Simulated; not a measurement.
# SiC/Be2C/NbC: a contact from a semiconductor to a metal, part 2 of 4

Wanted: barrier heights, local density of states and T(E) for SiC/Be2C/NbC. The semiconductor is SiC zinc blende(111), undoped, with its far face capped by hydrogen, and the metal is NbC rock salt(111), with Be2C fluorite(111) between them (whole trilayers). After relaxation the nearest pair at the metal is C–Be at 2.20 Å, at a slant. The common net has a side of 3.097 Å, which strains the semiconductor by +0.0 %, the layer between by +1.1 % and the metal by -2.7 %, against typed lattice constants near PBE's. The first steps treat the bulk crystals alone.

PBE DFT, plane waves, PAW files (the session's first sound run).

So far. Step 2 (Layer spacing of the electrode, electrode SiC zinc …): Little changed from the start: no atom moved by 0.005 Å and no cell edge by 0.1 %.

### Step 4. Relaxation

System of this step: SiC/Be2C/NbC. The cell holds 21 atoms: 9 C, 3 Si, 6 Be, 2 Nb and 1 H. Cell: a = 3.097 Å, b = 3.097 Å, c = 35.422 Å, α = 90.0°, β = 90.0°, γ = 120.0°. Vacuum lies along c.

The bonds at the contact set its dipole, and with it the barrier heights, so the interface is relaxed first in a short slab. The dipole correction removes the field between the unlike outer faces.

input.yaml reads:

```yaml
crystal:
  lattice:
    - [3.097, 0.0, 0.0]
    - [-1.5485, 2.6820806755, 0.0]
    - [0.0, 0.0, 35.4217001836]
  atoms:
    - { symbol: C, position: [0.0, 0.0, 0.2258502545] }
    - { symbol: Si, position: [0.33333333, 0.66666667, 0.2436985449] }
    - { symbol: C, position: [0.33333333, 0.66666667, 0.2972434161] }
    - { symbol: Si, position: [0.66666667, 0.33333333, 0.3150917065] }
    - { symbol: C, position: [0.66666667, 0.33333333, 0.3686365777] }
    - { symbol: Si, position: [0.0, 0.0, 0.3864848681] }
    - { symbol: Be, position: [0.33333333, 0.66666667, 0.4186395876] }
    - { symbol: C, position: [0.66666667, 0.33333333, 0.4361415171] }
    - { symbol: Be, position: [0.0, 0.0, 0.4536434465] }
    - { symbol: Be, position: [0.66666667, 0.33333333, 0.4886473055] }
    - { symbol: C, position: [0.0, 0.0, 0.5061492349] }
    - { symbol: Be, position: [0.33333333, 0.66666667, 0.5236511644] }
    - { symbol: Be, position: [0.0, 0.0, 0.5586550234] }
    - { symbol: C, position: [0.33333333, 0.66666667, 0.5761569528] }
    - { symbol: Be, position: [0.66666667, 0.33333333, 0.5936588823] }
    - { symbol: C, position: [0.0, 0.0, 0.6247132923] }
    - { symbol: Nb, position: [0.33333333, 0.66666667, 0.6620724056] }
    - { symbol: C, position: [0.66666667, 0.33333333, 0.6994315189] }
    - { symbol: Nb, position: [0.0, 0.0, 0.7367906322] }
    - { symbol: C, position: [0.33333333, 0.66666667, 0.7741497455] }
    - { symbol: H, position: [0.0, 0.0, 0.1947958445] }
kpoints:
  mp_grid: { grid: [8, 8, 1] }
scf:
  occupations: { method: fermi_dirac, width: 0.1 }
  max_iter: 150
hamiltonian:
  xc: pbe
efield:
  axis: 3
  dipole_correction: true
relax:
  f_tol: 0.04
  max_steps: 60
output:
  forces: true
```

On the command line:

```bash
> dft run input.yaml --threads 4 --pin off --max-ram 16384MiB --backend cpu --events-out ev --progress --plain --runs-dir out
```

Numbers of over 12 decimals in the logs are rounded to 6 here.

What it wrote:

```text
[...]
Crystal: 21 atoms, lattice volume = 294.227 Å³
Basis set: ecut = 420 eV, 5699 PW (Γ), exchange–correlation on 48×48×480 points (8 copies of the dense FFT grid, shifted against one another)
Bands: 65, of which v1, the nominal top of the filled ones, is band 44 counted from 1 (43 counted from 0)
Symmetry: 6 space group operations
[...]
k-points: 10 of 64 (time reversal used)
[...]
SCF iter   1: F=—  HF=-13835.542472 eV  |F-HF|=—  |Δ(HF+E_count)|=         —  Δρ=1.13e-2  dr2=6.02e0  ethr=1.77e-3  p=-0.189 e·Å  D=-1.17e-1 V/Å  ΔV_dip=4.13 eV  dr2_dipole=1.40e0  V_vac-E_F(+/−)=6.33/2.21 eV  ⟨swp⟩=10.7  Hψ=4186  notcnv=0  defer=46
efield: sawtooth ramp at fractional position 0.9345 (placed from the atoms, in the widest stretch of the axis that holds none; the zero of the levels goes with the place), width 0.1000; the density the first Hamiltonian is built on has a dipole p = -0.189 e·Å; the dipole correction subtracts the counter field D = -1.17e-1 V/Å, which shifts the + side's vacuum level by +4.13 eV against the − side's; the planar-averaged density in the ramp window peaks in size at 7.7e-5 e/Å³
[...]
SCF iter   2: F=—  HF=-13835.765494 eV  |F-HF|=—  |Δ(HF+E_count)|=   2.23e-1  Δρ=1.36e-2  dr2=1.01e1  ethr=1.77e-3  p=-0.031 e·Å  D=-1.93e-2 V/Å  ΔV_dip=0.68 eV  dr2_dipole=6.31e0  V_vac-E_F(+/−)=6.56/5.88 eV  ⟨swp⟩=3.5  Hψ=1082  notcnv=0  defer=81
[...]
SCF iter  13: F=-13835.340588 eV  HF=-13835.340601 eV  |F-HF|=1.26e-5  |Δ(HF+E_count)|=   7.45e-6  Δρ=5.07e-5  dr2=1.56e-5  ethr=4.60e-8  p=-0.147 e·Å  D=-9.07e-2 V/Å  ΔV_dip=3.21 eV  dr2_dipole=1.17e-8  V_vac-E_F(+/−)=6.55/3.34 eV  ⟨swp⟩=3.7  Hψ=2143  notcnv=0
SCF 1 converged in 13 iterations: F = -13835.340588 eV  dr2 = 1.56e-5
[...]
relax step   1: F+E_penalty+E_count = -13835.34058824 eV  Δ(F+E_penalty+E_count) = +0.000e0 eV  max|allowed force component| = 4.335e0 eV/Å  Δτ_max = 0.0000 Å  (13 SCF iters, dr2 threshold 4.00e-5 eV, accepted)
[...]
SCF iter   1: F=—  HF=-13838.222397 eV  |F-HF|=—  |Δ(HF+E_count)|=         —  Δρ=1.95e-2  dr2=6.97e0  ethr=3.10e-3  p=-0.147 e·Å  D=-9.07e-2 V/Å  ΔV_dip=3.21 eV  dr2_dipole=3.76e0  V_vac-E_F(+/−)=6.89/3.68 eV  ⟨swp⟩=5.5  Hψ=2303  notcnv=0  defer=50
efield: sawtooth ramp at fractional position 0.9345 (handed on by an earlier solve), width 0.1000; the density the first Hamiltonian is built on has a dipole p = -0.147 e·Å; the dipole correction subtracts the counter field D = -9.07e-2 V/Å, which shifts the + side's vacuum level by +3.21 eV against the − side's; the planar-averaged density in the ramp window peaks in size at 1.6e-6 e/Å³
[...]
SCF iter   2: F=—  HF=-13837.913502 eV  |F-HF|=—  |Δ(HF+E_count)|=   3.09e-1  Δρ=8.49e-3  dr2=9.89e-1  ethr=3.10e-3  p=-0.167 e·Å  D=-1.03e-1 V/Å  ΔV_dip=3.63 eV  dr2_dipole=3.52e-1  V_vac-E_F(+/−)=6.83/3.20 eV  ⟨swp⟩=2.8  Hψ=1157  notcnv=0  defer=90
[...]
SCF iter   8: F=-13837.831345 eV  HF=-13837.831369 eV  |F-HF|=2.37e-5  |Δ(HF+E_count)|=   8.27e-6  Δρ=6.61e-5  dr2=3.14e-5  ethr=1.15e-7  p=-0.168 e·Å  D=-1.03e-1 V/Å  ΔV_dip=3.66 eV  dr2_dipole=1.86e-8  V_vac-E_F(+/−)=6.81/3.14 eV  ⟨swp⟩=3.7  Hψ=2344  notcnv=0
SCF 2 converged in 8 iterations: F = -13837.831345 eV  dr2 = 3.14e-5
relax step   2: F+E_penalty+E_count = -13837.83134488 eV  Δ(F+E_penalty+E_count) = -2.491e0 eV  max|allowed force component| = 3.423e0 eV/Å  Δτ_max = 0.1946 Å  (8 SCF iters, dr2 threshold 1.00e-4 eV, accepted)
[...]
SCF iter   9: F=-13838.988438 eV  HF=-13838.988462 eV  |F-HF|=2.40e-5  |Δ(HF+E_count)|=   6.00e-6  Δρ=5.72e-5  dr2=2.52e-5  ethr=9.92e-8  p=-0.172 e·Å  D=-1.05e-1 V/Å  ΔV_dip=3.74 eV  dr2_dipole=3.02e-6  V_vac-E_F(+/−)=6.91/3.17 eV  ⟨swp⟩=4.0  Hψ=1788  notcnv=0
SCF 3 converged in 9 iterations: F = -13838.988438 eV  dr2 = 2.52e-5
[...]
relax step   3: F+E_penalty+E_count = -13838.98843797 eV  Δ(F+E_penalty+E_count) = -1.157e0 eV  max|allowed force component| = 1.493e0 eV/Å  Δτ_max = 0.1943 Å  (9 SCF iters, dr2 threshold 1.00e-4 eV, accepted)
[...]
relax step   4: F+E_penalty+E_count = -13839.53560747 eV  Δ(F+E_penalty+E_count) = -5.472e-1 eV  max|allowed force component| = 5.472e-1 eV/Å  Δτ_max = 0.1980 Å  (8 SCF iters, dr2 threshold 1.00e-4 eV, accepted)
[...]
relax step   5: F+E_penalty+E_count = -13839.83845869 eV  Δ(F+E_penalty+E_count) = -3.029e-1 eV  max|allowed force component| = 2.876e-1 eV/Å  Δτ_max = 0.2000 Å  (9 SCF iters, dr2 threshold 4.02e-5 eV, accepted)
[...]
relax step   6: F+E_penalty+E_count = -13839.99379007 eV  Δ(F+E_penalty+E_count) = -1.553e-1 eV  max|allowed force component| = 2.441e-1 eV/Å  Δτ_max = 0.2000 Å  (9 SCF iters, dr2 threshold 1.11e-5 eV, accepted)
[...]
relax step   7: F+E_penalty+E_count = -13840.03124342 eV  Δ(F+E_penalty+E_count) = -3.745e-2 eV  max|allowed force component| = 8.773e-2 eV/Å  Δτ_max = 0.1440 Å  (8 SCF iters, dr2 threshold 1.65e-5 eV, accepted)
[...]
relax step   8: F+E_penalty+E_count = -13840.03267669 eV  Δ(F+E_penalty+E_count) = -1.433e-3 eV  max|allowed force component| = 9.553e-2 eV/Å  Δτ_max = 0.0359 Å  (10 SCF iters, accepted)
SCF iter   1: F=—  HF=-13840.035141 eV  |F-HF|=—  |Δ(HF+E_count)|=         —  Δρ=9.23e-4  dr2=9.20e-3  ethr=2.66e-4  p=-0.174 e·Å  D=-1.07e-1 V/Å  ΔV_dip=3.79 eV  dr2_dipole=9.24e-4  V_vac-E_F(+/−)=6.86/3.07 eV  ⟨swp⟩=2.0  Hψ=1245  notcnv=0  defer=97
[...]
SCF iter   8: F=-13840.034138 eV  HF=-13840.034138 eV  |F-HF|=2.54e-8  |Δ(HF+E_count)|=   6.96e-8  Δρ=3.03e-6  dr2=5.63e-8  ethr=1.15e-10  p=-0.173 e·Å  D=-1.07e-1 V/Å  ΔV_dip=3.78 eV  dr2_dipole=1.07e-8  V_vac-E_F(+/−)=6.86/3.09 eV  ⟨swp⟩=4.1  Hψ=2743  notcnv=0
SCF 9 converged in 8 iterations: F = -13840.034138 eV  dr2 = 5.63e-8
relax step   9: F+E_penalty+E_count = -13840.03413792 eV  Δ(F+E_penalty+E_count) = -1.461e-3 eV  max|allowed force component| = 9.816e-3 eV/Å  Δτ_max = 0.0222 Å  (8 SCF iters, accepted)
SCF converged after 8 iterations
Free energy (F): -13840.034138 eV
[...]
Internal energy: -13839.825452 eV  (E = F + TS)
E sigma→0 (E₀):  -13839.929795 eV
Entropy (-TS):   -0.208686 eV (-9.937 meV/atom)
Fermi energy:    5.072324 eV
Dipole field:    D = -0.106700 V/Å  (p = -0.173495 e·Å, saw-weighted, corrected)
Work function:   Φ+ = 6.8670 eV   Φ− = 3.0875 eV
Levels:          The Fermi level and band energies are counted from a zero that moves with the ramp; work functions are not
[...]
--- Forces (eV/Å), atoms counted from 1 ---
  atom   1  C     -0.00000000     0.00000000    -0.00140720
  atom   2  Si     0.00000000    -0.00000000    -0.00091105
  atom   3  C     -0.00000000     0.00000000     0.00181784
  atom   4  Si     0.00000000    -0.00000000    -0.00594255
  atom   5  C     -0.00000000     0.00000000     0.00980673
  atom   6  Si     0.00000000    -0.00000000    -0.00327488
  atom   7  Be    -0.00000000     0.00000000     0.00127099
  atom   8  C      0.00000000    -0.00000000    -0.00123151
  atom   9  Be     0.00000000    -0.00000000    -0.00208980
  atom  10  Be    -0.00000000     0.00000000    -0.00164723
  atom  11  C     -0.00000000     0.00000000     0.00278647
  atom  12  Be     0.00000000    -0.00000000     0.00002596
  atom  13  Be    -0.00000000     0.00000000    -0.00064275
  atom  14  C     -0.00000000     0.00000000    -0.00412197
  atom  15  Be    -0.00000000     0.00000000    -0.00130082
  atom  16  C      0.00000000    -0.00000000     0.00494787
  atom  17  Nb     0.00000000    -0.00000000    -0.00302623
  atom  18  C     -0.00000000     0.00000000     0.00418876
  atom  19  Nb    -0.00000000     0.00000000    -0.00081637
  atom  20  C     -0.00000000     0.00000000     0.00113049
  atom  21  H      0.00000000    -0.00000000     0.00023436
  max |Σ_I F_I| component: 2.03e-4 eV/Å
--- Relaxed structure (9 steps of the walk, 9 accepted, 0 SCFs on fresh bases) ---
  F+E_penalty+E_count = -13840.03413792 eV   max|allowed force component| = 9.816e-3 eV/Å
  atoms:
    - { symbol: C, position: [-4.254514942197011e-17, 2.609821281057317e-17, 0.200277] }
    - { symbol: Si, position: [0.333333, 0.666667, 0.217108] }
    - { symbol: C, position: [0.333333, 0.666667, 0.270666] }
    - { symbol: Si, position: [0.666667, 0.333333, 0.288514] }
    - { symbol: C, position: [0.666667, 0.333333, 0.342276] }
    - { symbol: Si, position: [-4.2997820532523574e-17, 2.6098212810569096e-17, 0.359842] }
    - { symbol: Be, position: [0.333333, 0.666667, 0.426829] }
    - { symbol: C, position: [0.666667, 0.333333, 0.442765] }
    - { symbol: Be, position: [-2.9266238153406917e-17, 2.60982128105764e-17, 0.459442] }
    - { symbol: Be, position: [0.666667, 0.333333, 0.497430] }
    - { symbol: C, position: [-2.873118628486434e-17, 2.6098212810571327e-17, 0.513212] }
    - { symbol: Be, position: [0.333333, 0.666667, 0.532305] }
    - { symbol: Be, position: [-2.6369690068764165e-17, 2.6098212810562594e-17, 0.571297] }
    - { symbol: C, position: [0.333333, 0.666667, 0.583156] }
    - { symbol: Be, position: [0.666667, 0.333333, 0.612718] }
    - { symbol: C, position: [-2.1528227529936828e-17, 2.609821281057849e-17, 0.648794] }
    - { symbol: Nb, position: [0.333333, 0.666667, 0.681506] }
    - { symbol: C, position: [0.666667, 0.333333, 0.719160] }
    - { symbol: Nb, position: [-2.2469952029160333e-17, 2.6098212810575536e-17, 0.758646] }
    - { symbol: C, position: [0.333333, 0.666667, 0.789304] }
    - { symbol: H, position: [-4.2615723969199765e-17, 2.609821281057326e-17, 0.169056] }
```

The job ended after 49 s (4 threads of Arm Neoverse V1, shared host; peak memory 0.81 GiB).

Step by step:

| step | energy less that of the first step (eV) | largest force component (eV/Å) |
| --- | --- | --- |
| 1 | 0.0000 | 4.3351 |
| 2 | -2.4908 | 3.4227 |
| 3 | -3.6479 | 1.4931 |
| 4 | -4.1950 | 0.5472 |
| 5 | -4.4979 | 0.2876 |
| 6 | -4.6532 | 0.2441 |
| 7 | -4.6907 | 0.0877 |
| 8 | -4.6921 | 0.0955 |
| 9 | -4.6936 | 0.0098 |

The run keeps the 6 symmetry operations that it works with, so distortions that break them were not tested.

The atoms that moved most (Å):

| atom | dx | dy | dz | length |
| --- | --- | --- | --- | --- |
| Si6 | 0.000 | 0.000 | -0.944 | 0.944 |
| Si2 | 0.000 | 0.000 | -0.942 | 0.942 |
| Si4 | 0.000 | 0.000 | -0.941 | 0.941 |
| C3 | 0.000 | 0.000 | -0.941 | 0.941 |
| C5 | 0.000 | 0.000 | -0.934 | 0.934 |
| H21 | 0.000 | 0.000 | -0.912 | 0.912 |
| C1 | 0.000 | 0.000 | -0.906 | 0.906 |
| C16 | 0.000 | 0.000 | 0.853 | 0.853 |

The relaxed structure:

```cif
data_structure
_symmetry_space_group_name_H-M 'P 1'
_symmetry_Int_Tables_number 1
_cell_length_a 3.0970
_cell_length_b 3.0970
_cell_length_c 35.4217
_cell_angle_alpha 90.000
_cell_angle_beta 90.000
_cell_angle_gamma 120.000
_cell_volume 294.23
loop_
_atom_site_label
_atom_site_type_symbol
_atom_site_fract_x
_atom_site_fract_y
_atom_site_fract_z
_atom_site_occupancy
C1 C 0.00000 0.00000 0.20028 1
Si2 Si 0.33333 0.66667 0.21711 1
C3 C 0.33333 0.66667 0.27067 1
Si4 Si 0.66667 0.33333 0.28851 1
C5 C 0.66667 0.33333 0.34228 1
Si6 Si 0.00000 0.00000 0.35984 1
Be7 Be 0.33333 0.66667 0.42683 1
C8 C 0.66667 0.33333 0.44276 1
Be9 Be 0.00000 0.00000 0.45944 1
Be10 Be 0.66667 0.33333 0.49743 1
C11 C 0.00000 0.00000 0.51321 1
Be12 Be 0.33333 0.66667 0.53230 1
Be13 Be 0.00000 0.00000 0.57130 1
C14 C 0.33333 0.66667 0.58316 1
Be15 Be 0.66667 0.33333 0.61272 1
C16 C 0.00000 0.00000 0.64879 1
Nb17 Nb 0.33333 0.66667 0.68151 1
C18 C 0.66667 0.33333 0.71916 1
Nb19 Nb 0.00000 0.00000 0.75865 1
C20 C 0.33333 0.66667 0.78930 1
H21 H 0.00000 0.00000 0.16906 1
```

Numbers from this step:

| Property | Result |
| --- | --- |
| free energy | -13840.0341 eV |
| Fermi energy | 5.072 eV |
| work function, upper face | 6.867 eV |
| work function, lower face | 3.088 eV |
| dipole moment | -0.1735 e·Å |
| dipole field | -0.1067 V/Å |

The largest force component on a free atom ends at 0.0098 eV/Å. The work functions of the outer faces are 3.09 and 6.87 eV.

(Continued in part 3 of 4.)

[Logs are printed without paths, hosts, clocks, repeated set-up lines and the standing remarks that a program may print on its own settings, such as how far it seeks lower states.]

[Hosts, paths, dates, database ids (printed as entryN), source tags and the programs' standing remarks are cut or masked in the printed files.]
